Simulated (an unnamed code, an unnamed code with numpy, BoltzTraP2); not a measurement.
**Strain and the band edges of LiCuH2 (invented, CuAu-ordered zincblende type)**

What does a small strain do to the gap and valleys of LiCuH2 (invented, CuAu-ordered zincblende type)? The cell was relaxed beforehand at this level; its volume lies 19.1 % under that of the starting entry.

Calculated with the unnamed code; DFT LDA, scalar-relativistic, plane waves, PAW.

This is a report of a sequence of runs, with most program output left out.

## (1) Starting point

The structure is tetragonal, space group P-4m2 (No. 115). Conventional cell: a = 2.761 Å, b = 2.761 Å, c = 4.107 Å, α = 90.00°, β = 90.00°, γ = 90.00°. Nearest to Li lie 4 H at 1.79 Å. Nearest to Cu lie 4 H at 1.66 Å. Nearest to H lie 2 Cu at 1.66 Å and 2 Li at 1.79 Å. Farther neighbours are not listed.

## (2) Tighter thresholds

The runs that follow take small differences, which need a base closer to rest than an ordinary relaxation gives.

File input.yaml:

```yaml
crystal:
  lattice:
    - [2.7610139677, 0.0, 0.0]
    - [0.0, 2.7610139677, 0.0]
    - [0.0, 0.0, 4.1066581218]
  atoms:
    - { symbol: Li, position: [0.0, 0.0, 0.0] }
    - { symbol: Cu, position: [0.5, 0.5, 0.5] }
    - { symbol: H, position: [0.0, 0.5, 0.2757411599] }
    - { symbol: H, position: [0.5, 0.0, 0.7242588401] }
kpoints:
  mp_grid: { grid: [12, 12, 10] }
hamiltonian:
  xc: lda
scf:
  occupations: { method: gaussian, width: 0.01 }
output:
  forces: true
  stress: true
  eigenvalues: true
relax:
  adjacent_minimum: "off"
  f_tol: 0.001
  max_steps: 60
  cell: { stress_tol: 0.01 }
```

On the command line:

```sh
$ dft run input.yaml --threads 2 --pin off --max-ram 5120MiB --backend cpu --events-out ev --progress --plain --runs-dir out
```

Elapsed: 16 s, on 2 threads of Arm Neoverse V2, shared host; peak memory 0.39 GiB; 31 s of CPU time.

Little changed from the start: no atom moved by 0.005 Å and no cell edge by 0.1 %.

Numbers from this step:

```
free energy                         : -6789.3765 eV
pressure                            : -5.95e-4 GPa
energy per atom                     : -1697.3441 eV
volume per atom                     : 7.828 Å³
VBM k                               : 0.25, 0.25, 0
CBM k                               : 0, -0.5, -0.5
gap on the ground-state mesh        : 0.1690 eV
direct gap on the ground-state mesh : 1.757 eV
```

## (3) Effective masses

The curvature is taken from levels at small steps around each extremum, in 13 directions and at two step lengths.

File input.yaml:

```yaml
crystal:
  lattice:
    - [2.7604557131, 0.0, 0.0]
    - [0.0, 2.7604557131, 0.0]
    - [0.0, 0.0, 4.1091789633]
  atoms:
    - { symbol: Li, position: [0.0, 0.0, 0.0] }
    - { symbol: Cu, position: [0.5, 0.5, 0.5] }
    - { symbol: H, position: [0.0, 0.5, 0.2756865609] }
    - { symbol: H, position: [0.5, 0.0, 0.7243134391] }
kpoints:
  mp_grid: { grid: [12, 12, 10] }
hamiltonian:
  xc: lda
scf:
  occupations: { method: gaussian, width: 0.01 }
  n_extra_bands: 10
output:
  eigenvalues: true
  eigenstates:
    kpoints:
      - [0.0, -0.5, -0.5]
      - [0.003514721, -0.5, -0.5]
      - [0.0, -0.496485279, -0.5]
      - [0.0, -0.5, -0.494768031]
      - [0.002485283, -0.497514717, -0.5]
      - [0.002485283, -0.502485283, -0.5]
      - [0.002485283, -0.5, -0.496300439]
      - [0.002485283, -0.5, -0.503699561]
      [... 151 more points cut here ...]
checkpoint:
  read: start.run
  write: ck
  compress: false
  write_wavefunctions: false
  write_every: 100000
```

The job ended after 8.1 s (2 threads; peak memory 0.39 GiB).

This step gave:

```yaml
gap: 0.1184 eV
least_direct_gap_at_the_extrema: 1.986 eV
```

Principal masses from central differences at 0.008 and 0.03 1/Å; none where several bands meet, where no mass tensor could be fitted or where the gap at the point is too small for a parabola. Band extrema:

| band | point | k1 | k2 | k3 | valleys in the zone | degeneracy | E - E_VBM (eV) | direct gap there (eV) | m1 (m_e) | m2 (m_e) | m3 (m_e) | DOS mass of one valley (m_e) | conductivity mass (m_e) | non-parabolicity (1/eV) |
| --- | --- | --- | --- | --- | --- | --- | --- | --- | --- | --- | --- | --- | --- | --- |
| conduction | R | 0 | -0.5 | -0.5 | 2 | 1 | 0.1184 | 1.986 | 0.171 | 0.541 | 1.78 | 0.549 | 0.364 | - |
| valence | Γ-M 0.55 | 0.2755 | 0.2755 | 0 | 4 | 1 | 0 | 4.165 | 0.502 | 0.849 | 1.67 | 0.892 | 0.796 | - |
| valence | (0.39,0.39,-0.5) | 0.392 | 0.392 | -0.5 | 4 | 1 | -0.2623 | 3.072 | 0.529 | 0.584 | 27.9 | 2.05 | 0.825 | - |

The refined gap is 0.118 eV, 51 meV under the value on the ground-state mesh, which misses an extremum.

## (4) Strained cell: uniform, +0.5 %

Uniform scaling of the cell gives the volume potentials and the stiffness against it.

The cell differs from the one that the last finished run ended in (a 2.760 → 2.774 Å, b 2.760 → 2.774 Å, c 4.109 → 4.130 Å).

File input.yaml:

```yaml
crystal:
  lattice:
    - [2.7742579917, 0.0, 0.0]
    - [0.0, 2.7742579917, 0.0]
    - [0.0, 0.0, 4.1297248581]
  atoms:
    - { symbol: Li, position: [0.0, 0.0, 0.0] }
    - { symbol: Cu, position: [0.5, 0.5, 0.5] }
    - { symbol: H, position: [0.0, 0.5, 0.2756865609] }
    - { symbol: H, position: [0.5, 0.0, 0.7243134391] }
kpoints:
  mp_grid: { grid: [10, 10, 8] }
hamiltonian:
  xc: lda
scf:
  occupations: { method: gaussian, width: 0.01 }
  n_extra_bands: 7
output:
  forces: true
  stress: true
  eigenvalues: true
  eigenstates:
    kpoints:
      - [0.0, 0.5, 0.5]
      - [0.5, 0.0, 0.5]
      - [-0.275484074, -0.275484074, 0.0]
      - [-0.275484074, 0.275484074, 0.0]
  write_potential: true
  volumetric_format: npy
relax:
  adjacent_minimum: "off"
  f_tol: 0.002
  max_steps: 30
```

Wall time 8.6 s (2 threads); peak memory 0.36 GiB.

Step by step:

| step | energy less that of the first step (eV) | largest force component (eV/Å) |
| --- | --- | --- |
| 1 | 0.0000 | 0.0415 |
| 2 | -0.0002 | 0.0199 |
| 3 | -0.0003 | 0.0000 |

The run keeps the 8 symmetry operations that it works with, so distortions that break them were not tested.

The relaxed structure:

```
Li Cu H
1.0
     2.77426    0.00000    0.00000
     0.00000    2.77426    0.00000
     0.00000    0.00000    4.12972
Li Cu H
1 1 2
Direct
  0.00000 0.00000 0.00000
  0.50000 0.50000 0.50000
  0.00000 0.50000 0.27744
  0.50000 0.00000 0.72256
```

From the run's Fermi level; bands 1 to 12 are filled. Levels at the listed points:

| k1 | k2 | k3 | band 10 (eV) | band 11 (eV) | band 12 (eV) | band 13 (eV) | band 14 (eV) | band 15 (eV) |
| --- | --- | --- | --- | --- | --- | --- | --- | --- |
| 0 | 0.5 | 0.5 | -2.398 | -2.353 | -1.863 | 0.0744 | 3.32 | 13.12 |
| 0.5 | 0 | 0.5 | -2.398 | -2.353 | -1.863 | 0.0744 | 3.32 | 13.12 |
| -0.2755 | -0.2755 | 0 | -2.801 | -2.486 | -0.0299 | 4.112 | 5.277 | 7.133 |
| -0.2755 | 0.2755 | 0 | -2.801 | -2.486 | -0.0299 | 4.112 | 5.277 | 7.133 |

The pressure is -0.91 GPa.

First to last step the energy falls by 0.000 eV; the largest move, 0.007 Å, is that of H3 and 1 other atom alike.

## (5) Strained cell: uniform, -0.5 %

The same strain reversed: the difference of the two runs gives the linear term.

The cell differs from the one that the last finished run ended in (a 2.774 → 2.747 Å, b 2.774 → 2.747 Å, c 4.130 → 4.089 Å).

Changes to input.yaml since step 4:

```diff
@@ -2,5 +2,5 @@
   lattice:
-    - [2.7742579917, 0.0, 0.0]
-    - [0.0, 2.7742579917, 0.0]
-    - [0.0, 0.0, 4.1297248581]
+    - [2.7466534345, 0.0, 0.0]
+    - [0.0, 2.7466534345, 0.0]
+    - [0.0, 0.0, 4.0886330685]
   atoms:
```

Wall time 8.3 s (2 threads); peak memory 0.36 GiB; 16 s of CPU time.

The steps of the relaxation:

| step | energy less that of the first step (eV) | largest force component (eV/Å) |
| --- | --- | --- |
| 1 | 0.0000 | 0.0425 |
| 2 | -0.0002 | 0.0209 |
| 3 | -0.0003 | 0.0000 |

The run keeps the 8 symmetry operations that it works with, so distortions that break them were not tested.

The relaxed structure:

```xyz
4
Lattice="2.7467 0.0000 0.0000 0.0000 2.7467 0.0000 0.0000 0.0000 4.0886" Properties=species:S:1:pos:R:3 pbc="T T T"
Li    0.0000    0.0000    0.0000
Cu    1.3733    1.3733    2.0443
H     0.0000    1.3733    1.1202
H     1.3733    0.0000    2.9685
```

From the run's Fermi level; bands 1 to 12 are filled. Levels at the listed points:

| k1 | k2 | k3 | band 10 (eV) | band 11 (eV) | band 12 (eV) | band 13 (eV) | band 14 (eV) | band 15 (eV) |
| --- | --- | --- | --- | --- | --- | --- | --- | --- |
| 0 | 0.5 | 0.5 | -2.457 | -2.43 | -1.948 | 0.0886 | 3.351 | 13.44 |
| 0.5 | 0 | 0.5 | -2.457 | -2.43 | -1.948 | 0.0886 | 3.351 | 13.44 |
| -0.2755 | -0.2755 | 0 | -2.881 | -2.552 | -0.0446 | 4.142 | 5.34 | 7.287 |
| -0.2755 | 0.2755 | 0 | -2.881 | -2.552 | -0.0446 | 4.142 | 5.34 | 7.287 |

The pressure is 0.97 GPa.

From the first step to the last the energy fell by 0.000 eV, and the largest move was 0.007 Å (H4 and 1 other atom alike).

## (6) Strained cell: along x, +0.5 %

A stretch along x gives the potentials and stresses for that axis.

The cell differs from the one that the last finished run ended in (a 2.747 → 2.774 Å, b 2.747 → 2.760 Å, c 4.089 → 4.109 Å).

Changes to input.yaml since step 5:

```diff
@@ -2,5 +2,5 @@
   lattice:
-    - [2.7466534345, 0.0, 0.0]
-    - [0.0, 2.7466534345, 0.0]
-    - [0.0, 0.0, 4.0886330685]
+    - [2.7742579917, 0.0, 0.0]
+    - [0.0, 2.7604557131, 0.0]
+    - [0.0, 0.0, 4.1091789633]
   atoms:
```

Run time: 15 s. Hardware: 2 threads; peak memory 0.41 GiB.

No atom moved by 0.005 Å in the relaxation.

From the run's Fermi level; bands 1 to 12 are filled. Levels at the listed points:

| k1 | k2 | k3 | band 10 (eV) | band 11 (eV) | band 12 (eV) | band 13 (eV) | band 14 (eV) | band 15 (eV) |
| --- | --- | --- | --- | --- | --- | --- | --- | --- |
| 0 | 0.5 | 0.5 | -2.406 | -2.349 | -1.862 | 0.1151 | 3.357 | 13.28 |
| 0.5 | 0 | 0.5 | -2.4 | -2.376 | -1.888 | 0.0656 | 3.34 | 13.27 |
| -0.2755 | -0.2755 | 0 | -2.811 | -2.494 | -0.019 | 4.14 | 5.32 | 7.202 |
| -0.2755 | 0.2755 | 0 | -2.811 | -2.494 | -0.019 | 4.14 | 5.32 | 7.202 |

## (7) Strained cell: along x, -0.5 %

The cell differs from the one that the last finished run ended in (a 2.774 → 2.747 Å).

Changes to input.yaml since step 6:

```diff
@@ -2,3 +2,3 @@
   lattice:
-    - [2.7742579917, 0.0, 0.0]
+    - [2.7466534345, 0.0, 0.0]
     - [0.0, 2.7604557131, 0.0]
```

It took 14 s on 2 threads; peak memory 0.41 GiB.

Hardly anything moved in the relaxation; the energy changed by under 0.2 meV an atom.

From the run's Fermi level; bands 1 to 12 are filled. Levels at the listed points:

| k1 | k2 | k3 | band 10 (eV) | band 11 (eV) | band 12 (eV) | band 13 (eV) | band 14 (eV) | band 15 (eV) |
| --- | --- | --- | --- | --- | --- | --- | --- | --- |
| 0 | 0.5 | 0.5 | -2.423 | -2.409 | -1.924 | 0.0715 | 3.339 | 13.3 |
| 0.5 | 0 | 0.5 | -2.429 | -2.382 | -1.897 | 0.1218 | 3.355 | 13.31 |
| -0.2755 | -0.2755 | 0 | -2.845 | -2.519 | -0.0309 | 4.139 | 5.322 | 7.244 |
| -0.2755 | 0.2755 | 0 | -2.845 | -2.519 | -0.0309 | 4.139 | 5.322 | 7.244 |

## (8) Strained cell: along z, +0.5 %

A stretch along z gives the potentials and stresses for that axis.

The cell differs from the one that the last finished run ended in (a 2.747 → 2.760 Å, c 4.109 → 4.130 Å).

Changes to input.yaml since step 7:

```diff
@@ -2,5 +2,5 @@
   lattice:
-    - [2.7466534345, 0.0, 0.0]
+    - [2.7604557131, 0.0, 0.0]
     - [0.0, 2.7604557131, 0.0]
-    - [0.0, 0.0, 4.1091789633]
+    - [0.0, 0.0, 4.1297248581]
   atoms:
```

Elapsed: 8.5 s, on 2 threads; peak memory 0.36 GiB; 16 s of CPU time.

From the run's Fermi level; bands 1 to 12 are filled. Levels at the listed points:

| k1 | k2 | k3 | band 10 (eV) | band 11 (eV) | band 12 (eV) | band 13 (eV) | band 14 (eV) | band 15 (eV) |
| --- | --- | --- | --- | --- | --- | --- | --- | --- |
| 0 | 0.5 | 0.5 | -2.421 | -2.385 | -1.898 | 0.0803 | 3.318 | 13.15 |
| 0.5 | 0 | 0.5 | -2.421 | -2.385 | -1.898 | 0.0803 | 3.318 | 13.15 |
| -0.2755 | -0.2755 | 0 | -2.834 | -2.512 | -0.0418 | 4.111 | 5.279 | 7.176 |
| -0.2755 | 0.2755 | 0 | -2.834 | -2.512 | -0.0418 | 4.111 | 5.279 | 7.176 |

## (9) Strained cell: along z, -0.5 %

The opposite sign, so that central differences cancel the even orders.

The cell differs from the one that the last finished run ended in (c 4.130 → 4.089 Å).

Changes to input.yaml since step 8:

```diff
@@ -4,3 +4,3 @@
     - [0.0, 2.7604557131, 0.0]
-    - [0.0, 0.0, 4.1297248581]
+    - [0.0, 0.0, 4.0886330685]
   atoms:
```

Elapsed: 8.4 s, on 2 threads; peak memory 0.36 GiB; 16 s of CPU time.

From the run's Fermi level; bands 1 to 12 are filled. Levels at the listed points:

| k1 | k2 | k3 | band 10 (eV) | band 11 (eV) | band 12 (eV) | band 13 (eV) | band 14 (eV) | band 15 (eV) |
| --- | --- | --- | --- | --- | --- | --- | --- | --- |
| 0 | 0.5 | 0.5 | -2.433 | -2.397 | -1.912 | 0.0823 | 3.353 | 13.41 |
| 0.5 | 0 | 0.5 | -2.433 | -2.397 | -1.912 | 0.0823 | 3.353 | 13.41 |
| -0.2755 | -0.2755 | 0 | -2.846 | -2.525 | -0.0324 | 4.145 | 5.337 | 7.245 |
| -0.2755 | 0.2755 | 0 | -2.846 | -2.525 | -0.0324 | 4.145 | 5.337 | 7.245 |

## (10) Deformation potentials

Levels of different cells share no zero. Differences between bands need none; single edges are taken against the potential at the nuclei and a deep semicore band.

This step: DFT LDA, scalar-relativistic, plane waves, PAW (unnamed code with numpy post-processing).

This step gave:

```
conduction volume potential             : -2.893 eV, from the deepest semicore band
valence volume potential                : -1.93 eV, from the deepest semicore band
longitudinal constants                  : 121.2, 121.2, 95.8 GPa, along x, y and z of the run's Cartesian frame, ions relaxed
modulus for uniform scaling (Voigt)     : 62.6 GPa
bulk modulus                            : 62.6 GPa
volume deformation potential of the gap : -0.962 eV, dE_gap/dlnV
pressure coefficient of the gap         : 16 meV/GPa
```

Central differences at +-0.005; hydro per unit volume strain; mean over a degenerate set; potential at the nuclei: smooth potential under a Gaussian of 0.2 Å, mean over atoms; neither reference gives absolute potentials. Deformation, by row:

| strain | band | point | kx (Å⁻¹) | ky (Å⁻¹) | kz (Å⁻¹) | dE/d(strain), from the electrostatic potential at the nuclei (eV) | the same from the deepest semicore band (eV) | lowest branch less the mean (eV) | highest branch less the mean (eV) |
| --- | --- | --- | --- | --- | --- | --- | --- | --- | --- |
| hydro | conduction | R | 0 | -1.138 | -0.765 | -2.026 | -2.893 | - | - |
| hydro | valence | Γ-M 0.55 | -0.627 | -0.627 | 0 | -1.063 | -1.93 | - | - |
| xx | conduction | R | 0 | -1.138 | -0.765 | 1.869 | 1.207 | - | - |
| xx | conduction | R | -1.138 | 0 | -0.765 | -8.107 | -8.768 | - | - |
| xx | valence | Γ-M 0.55 | -0.627 | -0.627 | 0 | -1.301 | -1.962 | - | - |
| zz | conduction | R | 0 | -1.138 | -0.765 | 0.168 | -1.115 | - | - |
| zz | valence | Γ-M 0.55 | -0.627 | -0.627 | 0 | -0.573 | -1.856 | - | - |

One per cent more volume, by uniform scaling, moves the gap of 0.12 eV by -10 meV.

## (11) Outcome

* conduction volume potential: -2.893 eV, from the deepest semicore band
* valence volume potential: -1.93 eV, from the deepest semicore band
* longitudinal constants: 121.2, 121.2, 95.8 GPa, along x, y and z of the run's Cartesian frame, ions relaxed
* modulus for uniform scaling (Voigt): 62.6 GPa
* bulk modulus: 62.6 GPa
* volume deformation potential of the gap: -0.962 eV, dE_gap/dlnV
* pressure coefficient of the gap: 16 meV/GPa

In words: The gap changes by -0.96 eV per unit of uniform volume strain, and by 16 meV per GPa of hydrostatic pressure. Uniform shrinking of the cell opens the gap. Differences between bands need no reference. Shifts of a single edge depend on the reference, and neither one used here is absolute. The structure was built on a prototype and is not known to exist; its stability against other structures was not tested. Below cubic symmetry pressure strains the axes unequally, so the pressure coefficient is built from the potentials along the axes and differs from −a/B.

[Launcher and loader lines and one remark on files are left out of these logs.]

[Logs are printed without paths, hosts, clocks, repeated set-up lines and the standing remarks that a program may print on its own settings, such as how far it seeks lower states.]

[Hosts, paths, dates, database ids (printed as entryN), source tags and the programs' standing remarks are cut or masked in the printed files.]
